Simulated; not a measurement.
# Thickness series of a FeCo/CdF2/FeCo junction, part 5 of 9

How fast does the current through FeCo/CdF2/FeCo fall with each added layer? Both electrodes are FeCo B2(001) sqrt2 x sqrt2; the barrier is CdF2 fluorite(001) (Cd and Cd faces). In the first transport cell, after relaxation, the nearest pair of electrode and barrier is Fe–Cd at 2.91 Å, at a slant, at the lower face and Fe–Cd at 2.91 Å, at a slant, at the upper one. All share a net of side 3.882 Å, which strains the lower electrode by -3.4 % and the barrier by +0.0 %, against typed lattice constants near PBE's. The first steps treat the bulk electrodes alone.

PBE DFT, plane waves, PAW files (the session's first sound run).

So far, conductance g0 of the junction (G₀): step 5 (conductance, atomic planes in the barrier 5, gap between …) 0.0121.

The structure was built from a prototype and need not be the compound's stable phase.

## (7) Conductance, 62 atoms

Level of this step: PBE DFT, plane waves, PAW files; ballistic transmission by layer matching between semi-infinite leads.

System of this step: FeCo/CdF2/FeCo. The cell holds 62 atoms: 28 Fe, 24 Co, 4 Cd and 6 F. Its edges and angles: a = 3.882 Å, b = 3.882 Å, c = 62.268 Å, α = 90.0°, β = 90.0°, γ = 90.0°. Regions: left electrode, 26 atoms (14 Fe and 12 Co); barrier, 10 atoms (4 Cd and 6 F); right electrode, 26 atoms (14 Fe and 12 Co). Vacuum lies along c.

Barrier layers are added or taken out in the middle, and the relaxed faces stay.

File input.yaml:

```yaml
crystal:
  lattice:
    - [3.882, 0.0, 0.0]
    - [0.0, 3.882, 0.0]
    - [0.0, 0.0, 62.2682270055]
  atoms:
    - { symbol: Fe, position: [0.0, 0.0, 0.1124168832], spin: 2.4 }
    - { symbol: Fe, position: [0.5, 0.5, 0.1124168832], spin: 2.4 }
    - { symbol: Co, position: [0.5, 0.0, 0.1363453582], spin: 1.7 }
    - { symbol: Co, position: [0.0, 0.5, 0.1363453582], spin: 1.7 }
    - { symbol: Fe, position: [0.0, 0.0, 0.1602738332], spin: 2.4 }
    - { symbol: Fe, position: [0.5, 0.5, 0.1602738332], spin: 2.4 }
    - { symbol: Co, position: [0.5, 0.0, 0.1842023082], spin: 1.7 }
    - { symbol: Co, position: [0.0, 0.5, 0.1842023082], spin: 1.7 }
    - { symbol: Fe, position: [0.0, 0.0, 0.2081307832], spin: 2.4 }
    - { symbol: Fe, position: [0.5, 0.5, 0.2081307832], spin: 2.4 }
    - { symbol: Co, position: [0.5, 0.0, 0.2320592582], spin: 1.7 }
    - { symbol: Co, position: [0.0, 0.5, 0.2320592582], spin: 1.7 }
    - { symbol: Fe, position: [0.0, 0.0, 0.2559877332], spin: 2.4 }
    - { symbol: Fe, position: [0.5, 0.5, 0.2559877332], spin: 2.4 }
    - { symbol: Co, position: [0.5, 0.0, 0.2799162082], spin: 1.7 }
    - { symbol: Co, position: [0.0, 0.5, 0.2799162082], spin: 1.7 }
    - { symbol: Fe, position: [0.0, 0.0, 0.3038446832], spin: 2.4 }
    - { symbol: Fe, position: [0.5, 0.5, 0.3038446832], spin: 2.4 }
    - { symbol: Co, position: [0.5, 0.0, 0.3277731582], spin: 1.7 }
    - { symbol: Co, position: [0.0, 0.5, 0.3277731582], spin: 1.7 }
    - { symbol: Fe, position: [0.0, 0.0, 0.3517016332], spin: 2.4 }
    - { symbol: Fe, position: [0.5, 0.5, 0.3517016332], spin: 2.4 }
    - { symbol: Co, position: [0.5, 0.0, 0.3756301082], spin: 1.7 }
    - { symbol: Co, position: [0.0, 0.5, 0.3756301082], spin: 1.7 }
    - { symbol: Fe, position: [0.0, 0.0, 0.399177461], spin: 2.4 }
    - { symbol: Fe, position: [0.5, 0.5, 0.399177461], spin: 2.4 }
    - { symbol: Cd, position: [0.5, 0.0, 0.4340286206] }
    - { symbol: F, position: [0.0, 0.0, 0.4559256053] }
    - { symbol: F, position: [0.5, 0.5, 0.4559256053] }
    - { symbol: Cd, position: [0.0, 0.5, 0.478021266] }
    - { symbol: F, position: [0.0, 0.0, 0.4999999954] }
    - { symbol: F, position: [0.5, 0.5, 0.4999999954] }
    - { symbol: Cd, position: [0.5, 0.0, 0.5219787275] }
    - { symbol: F, position: [0.0, 0.0, 0.5440743852] }
    - { symbol: F, position: [0.5, 0.5, 0.5440743852] }
    - { symbol: Cd, position: [0.0, 0.5, 0.5659713732] }
    - { symbol: Fe, position: [0.5, 0.5, 0.6008225413], spin: 2.4 }
    - { symbol: Fe, position: [0.0, 0.0, 0.6008225413], spin: 2.4 }
    - { symbol: Co, position: [0.0, 0.5, 0.6243698918], spin: 1.7 }
    - { symbol: Co, position: [0.5, 0.0, 0.6243698918], spin: 1.7 }
    - { symbol: Fe, position: [0.5, 0.5, 0.6482983668], spin: 2.4 }
    - { symbol: Fe, position: [0.0, 0.0, 0.6482983668], spin: 2.4 }
    - { symbol: Co, position: [0.0, 0.5, 0.6722268418], spin: 1.7 }
    - { symbol: Co, position: [0.5, 0.0, 0.6722268418], spin: 1.7 }
    - { symbol: Fe, position: [0.5, 0.5, 0.6961553168], spin: 2.4 }
    - { symbol: Fe, position: [0.0, 0.0, 0.6961553168], spin: 2.4 }
    - { symbol: Co, position: [0.0, 0.5, 0.7200837918], spin: 1.7 }
    - { symbol: Co, position: [0.5, 0.0, 0.7200837918], spin: 1.7 }
    - { symbol: Fe, position: [0.5, 0.5, 0.7440122668], spin: 2.4 }
    - { symbol: Fe, position: [0.0, 0.0, 0.7440122668], spin: 2.4 }
    - { symbol: Co, position: [0.0, 0.5, 0.7679407418], spin: 1.7 }
    - { symbol: Co, position: [0.5, 0.0, 0.7679407418], spin: 1.7 }
    - { symbol: Fe, position: [0.5, 0.5, 0.7918692168], spin: 2.4 }
    - { symbol: Fe, position: [0.0, 0.0, 0.7918692168], spin: 2.4 }
    - { symbol: Co, position: [0.0, 0.5, 0.8157976918], spin: 1.7 }
    - { symbol: Co, position: [0.5, 0.0, 0.8157976918], spin: 1.7 }
    - { symbol: Fe, position: [0.5, 0.5, 0.8397261668], spin: 2.4 }
    - { symbol: Fe, position: [0.0, 0.0, 0.8397261668], spin: 2.4 }
    - { symbol: Co, position: [0.0, 0.5, 0.8636546418], spin: 1.7 }
    - { symbol: Co, position: [0.5, 0.0, 0.8636546418], spin: 1.7 }
    - { symbol: Fe, position: [0.5, 0.5, 0.8875831168], spin: 2.4 }
    - { symbol: Fe, position: [0.0, 0.0, 0.8875831168], spin: 2.4 }
magnetization:
  spin_polarized: true
kpoints:
  mp_grid: { grid: [8, 8, 1] }
scf:
  occupations: { method: fermi_dirac, width: 0.1 }
  max_iter: 150
hamiltonian:
  xc: pbe
output:
  transmission:
    kmesh: [18, 18]
    e_range: [-0.26, 0.27]
    de: 0.0375
    leads: [[10, 14], [48, 52]]
```

Command:

```console
> dft run input.yaml --threads 8 --pin off --max-ram 40960MiB --backend cuda --events-out ev --progress --plain --runs-dir out
```

Numbers of over 12 decimals in the logs are rounded to 6 here.

The program printed:

```text
[...]
Crystal: 62 atoms, lattice volume = 938.377 Å³
Basis set: ecut = 420 eV, 18521 PW (Γ)
Bands: 652, of which v1, the nominal top of the filled ones, is band 489 counted from 1 (488 counted from 0)
Symmetry: 16 space group operations
[...]
k-points: 15 of 64
[...]
Starting moments: Σ|m| = 108 μB on 52 of 62 sites
[...]
SCF iter   1: F=—  HF=-286341.777446 eV  |F-HF|=—  |Δ(HF+E_count)|=         —  Δρ=9.95e-2 (↑3.66e-2 ↓9.95e-2)  dr2=1.89e2  dr2_m=2.99e1  M=121.500 μB ∫|m|=123.363 μB  β_m=0.30  ethr=3.10e-3  ⟨swp⟩=6.6  Hψ=78045  notcnv=0  defer=1211
[...]
SCF iter   6: F=—  HF=-286347.297382 eV  |F-HF|=—  |Δ(HF+E_count)|=   2.13e-1  Δρ=2.05e-3 (↑1.94e-3 ↓2.05e-3)  dr2=1.29e-1  dr2_m=1.77e-2  M=118.996 μB ∫|m|=125.400 μB  β_m=0.72  ethr=4.87e-5  ⟨swp⟩=2.1  Hψ=31737  notcnv=0  defer=2384
[...]
SCF iter  17: F=—  HF=-286347.409246 eV  |F-HF|=—  |Δ(HF+E_count)|=   1.34e-9  Δρ=2.07e-6 (↑7.42e-7 ↓2.07e-6)  dr2=2.08e-7  dr2_m=4.99e-9  M=118.685 μB ∫|m|=125.405 μB  β_m=0.57  ethr=1.05e-11  ⟨swp⟩=2.7  Hψ=34816  notcnv=0  defer=2384
[...]
SCF 1 converged in 19 iterations: F = -286347.409246 eV  dr2 = 6.61e-9
[...]
SCF converged after 19 iterations
[...]
--- Transmission ---
  basis      : 137 plane waves across, 52 finite elements along
  points     : 55, standing for a mesh of 18 x 18
  on the GPU : 55 up, 55 down of these points
[...]
filled         : 47.2 meV under the level at which it is neutral
    channels       : 1.929012e0 up, 1.515432e0 down
[...]
slowest decay  : 0.0800 /Å at (0.3333, 0.2222)
[...]
filled         : 46.3 meV under the level at which it is neutral
    channels       : 1.929012e0 up, 1.515432e0 down
[...]
slowest decay  : 0.0759 /Å at (0.3333, 0.2222)
  junction   : crystal 0 to crystal 1, 15.89 to 46.28 Å
    transmission   : 7.475329e-3 up, 1.133672e-4 down
[...]
resistance     : 4.4054e-1 Ω µm² beyond half of each lead's own
```

Elapsed: 1.9 min, on 1 × NVIDIA GB200 with 8 threads of Arm Neoverse V2, shared host; peak memory 2.6 GiB.

Numbers from this step:

| Property | Result |
| --- | --- |
| free energy | -286347.4092 eV |
| Fermi energy | 12.39 eV |
| transmission at the Fermi level, spin up | 0.007475 |
| transmission at the Fermi level, spin down | 1.13e-4 |
| junction conductance | 2.26e12 S/m² |
| error estimates by source, in the log's order | 4.7, 19, 19, 22, 25.5 % |
| resistance-area product beyond the leads | 0.4405 Ω um² |

Each spin. The transmission, zone mean by energy, zero at the Fermi level:

| energy (eV) | transmission, up | transmission, down |
| --- | --- | --- |
| -0.260 | 0.00456 | 1.0e-5 |
| -0.223 | 0.00408 | 2.1e-5 |
| -0.185 | 0.00450 | 2.2e-5 |
| -0.147 | 0.00494 | 3.2e-5 |
| -0.110 | 0.00552 | 4.4e-5 |
| -0.072 | 0.00609 | 5.5e-5 |
| -0.035 | 0.00688 | 9.3e-5 |
| 0.003 | 0.00747 | 1.1e-4 |
| 0.040 | 0.00841 | 3.5e-4 |
| 0.077 | 0.0095 | 5.7e-4 |
| 0.115 | 0.0108 | 0.00440 |
| 0.152 | 0.0122 | 0.00126 |
| 0.190 | 0.0139 | 0.00359 |
| 0.228 | 0.0165 | 0.00156 |
| 0.265 | 0.0183 | 0.00199 |

Each spin. Open channels, zone mean against energy, zero at the Fermi level:

| energy (eV) | lower lead, up | upper lead, up | lower lead, down | upper lead, down |
| --- | --- | --- | --- | --- |
| -0.260 | 1.84 | 1.84 | 0.716 | 0.716 |
| -0.223 | 1.85 | 1.85 | 0.728 | 0.728 |
| -0.185 | 1.87 | 1.87 | 0.790 | 0.790 |
| -0.147 | 1.89 | 1.89 | 0.910 | 0.910 |
| -0.110 | 1.88 | 1.88 | 0.935 | 0.935 |
| -0.072 | 1.94 | 1.94 | 1.16 | 1.16 |
| -0.035 | 1.88 | 1.88 | 1.33 | 1.32 |
| 0.003 | 1.93 | 1.93 | 1.51 | 1.51 |
| 0.040 | 1.98 | 1.98 | 1.68 | 1.68 |
| 0.077 | 1.98 | 1.98 | 2.00 | 2.00 |
| 0.115 | 1.99 | 1.99 | 2.21 | 2.23 |
| 0.152 | 2.05 | 2.05 | 2.43 | 2.43 |
| 0.190 | 2.06 | 2.06 | 2.45 | 2.45 |
| 0.228 | 2.05 | 2.05 | 2.90 | 2.90 |
| 0.265 | 2.08 | 2.08 | 3.05 | 3.03 |

Transmission over k1 and k2. At 0.0025 eV from the Fermi level, spin up; zeros and values more than six decades under the largest are shown at that floor.

log10 of the mean of each cell. Values, 12 rows by 16 columns:
```
-4.6 -4.3 -3.9 -3.8 -3.6 -3.5 -3.6 -3.6 -3.6 -3.6 -3.6 -3.5 -3.7 -3.8 -4.0 -4.3
-4.1 -3.9 -3.7 -3.5 -3.4 -3.3 -3.4 -3.8 -3.8 -3.7 -3.4 -3.3 -3.4 -3.6 -3.7 -3.9
-3.9 -3.7 -3.5 -3.2 -3.0 -2.8 -2.6 -2.5 -2.4 -2.5 -2.6 -2.8 -3.0 -3.3 -3.6 -3.7
-3.9 -3.6 -3.3 -3.1 -2.7 -2.4 -2.1 -1.9 -1.8 -1.9 -2.1 -2.4 -2.7 -3.1 -3.3 -3.7
-4.0 -3.6 -3.4 -3.0 -2.4 -2.0 -1.5 -1.2 -1.1 -1.2 -1.6 -2.0 -2.5 -3.1 -3.4 -3.7
-4.0 -3.6 -3.5 -3.0 -2.3 -1.8 -1.3 -0.9 -0.8 -1.0 -1.4 -1.8 -2.4 -3.1 -3.4 -3.7
-4.0 -3.6 -3.5 -3.0 -2.4 -1.9 -1.5 -1.1 -1.0 -1.1 -1.5 -1.9 -2.4 -3.1 -3.4 -3.7
-4.0 -3.6 -3.3 -3.0 -2.6 -2.2 -1.8 -1.6 -1.5 -1.6 -1.9 -2.2 -2.6 -3.1 -3.3 -3.7
-3.9 -3.6 -3.4 -3.2 -2.9 -2.7 -2.5 -2.3 -2.3 -2.3 -2.5 -2.7 -2.9 -3.2 -3.4 -3.7
-4.0 -3.8 -3.7 -3.4 -3.2 -3.1 -3.1 -3.1 -3.1 -3.1 -3.1 -3.1 -3.2 -3.4 -3.7 -3.8
-4.4 -4.2 -3.9 -3.8 -3.6 -3.4 -3.4 -3.4 -3.4 -3.4 -3.4 -3.4 -3.6 -3.8 -3.9 -4.2
-5.3 -4.6 -4.1 -3.9 -3.9 -3.9 -3.9 -4.0 -4.0 -3.9 -3.9 -3.9 -3.9 -3.9 -4.2 -4.7
```
Columns: k1 (b1) from -0.5 to 0.444; rows upwards: k2 (b2) from -0.5 to 0.444.

Transmission over k1 and k2. At 0.0025 eV from the Fermi level, spin dn; zeros and values more than six decades under the largest are shown at that floor.

log10 of the mean of each cell; the least values stand at a floor. Values, 12 rows by 16 columns:
```
-6.0 -5.1 -4.5 -4.1 -4.2 -5.4 -8.8 -8.8 -8.8 -8.8 -8.8 -5.3 -4.1 -4.1 -4.5 -5.2
-5.3 -4.4 -3.9 -3.8 -4.2 -5.7 -8.8 -8.8 -8.8 -8.8 -8.8 -5.5 -4.1 -3.7 -3.9 -4.5
-5.6 -4.2 -3.8 -4.0 -3.6 -3.5 -3.9 -4.8 -6.2 -4.6 -3.8 -3.5 -3.6 -4.1 -3.8 -4.4
-6.6 -5.5 -5.4 -4.6 -3.3 -3.1 -3.5 -4.3 -5.4 -4.1 -3.4 -3.1 -3.4 -4.8 -5.3 -5.6
-8.8 -8.8 -8.8 -5.0 -4.1 -3.8 -3.0 -3.3 -4.3 -3.2 -3.1 -3.8 -4.2 -5.1 -8.8 -8.8
-8.8 -8.8 -8.8 -6.4 -5.5 -5.0 -3.9 -3.7 -4.7 -3.8 -4.0 -5.0 -5.6 -6.6 -8.8 -8.8
-8.8 -8.8 -8.8 -5.3 -4.4 -4.0 -3.2 -3.3 -4.2 -3.2 -3.2 -4.0 -4.4 -5.4 -8.8 -8.8
-8.8 -8.8 -8.8 -5.0 -3.4 -3.3 -3.2 -3.6 -4.7 -3.5 -3.2 -3.2 -3.5 -5.2 -8.8 -8.8
-5.8 -4.4 -4.1 -4.1 -3.5 -3.2 -3.6 -4.6 -5.9 -4.4 -3.5 -3.2 -3.5 -4.2 -4.0 -4.6
-5.3 -4.2 -3.7 -3.8 -4.1 -4.8 -5.0 -5.7 -7.0 -5.5 -5.1 -4.7 -4.1 -3.8 -3.7 -4.3
-5.7 -4.9 -4.3 -3.8 -4.0 -5.3 -8.8 -8.8 -8.8 -8.8 -8.8 -5.2 -3.9 -3.9 -4.3 -5.0
-6.8 -5.8 -5.2 -5.0 -5.3 -6.1 -8.8 -8.8 -8.8 -8.8 -8.8 -6.0 -5.2 -5.0 -5.2 -6.0
```
Columns: k1 (b1) from -0.5 to 0.444; rows upwards: k2 (b2) from -0.5 to 0.444.

G = 2.3e12 S/m² (1/G = 0.442 Ω µm²), 0.36 times the step before of this kind. The largest error estimate is 26 %, from the leads' distance from neutrality. In the worse lead the potential repeats within 8 meV, which the program lets pass, though it still puts 22 % of error on the junction's conductance through them.

(Continued in part 6 of 9.)

[Logs are printed without paths, hosts, clocks, repeated set-up lines and the standing remarks that a program may print on its own settings, such as how far it seeks lower states.]

[Hosts, paths, dates, database ids (printed as entryN), source tags and the programs' standing remarks are cut or masked in the printed files.]
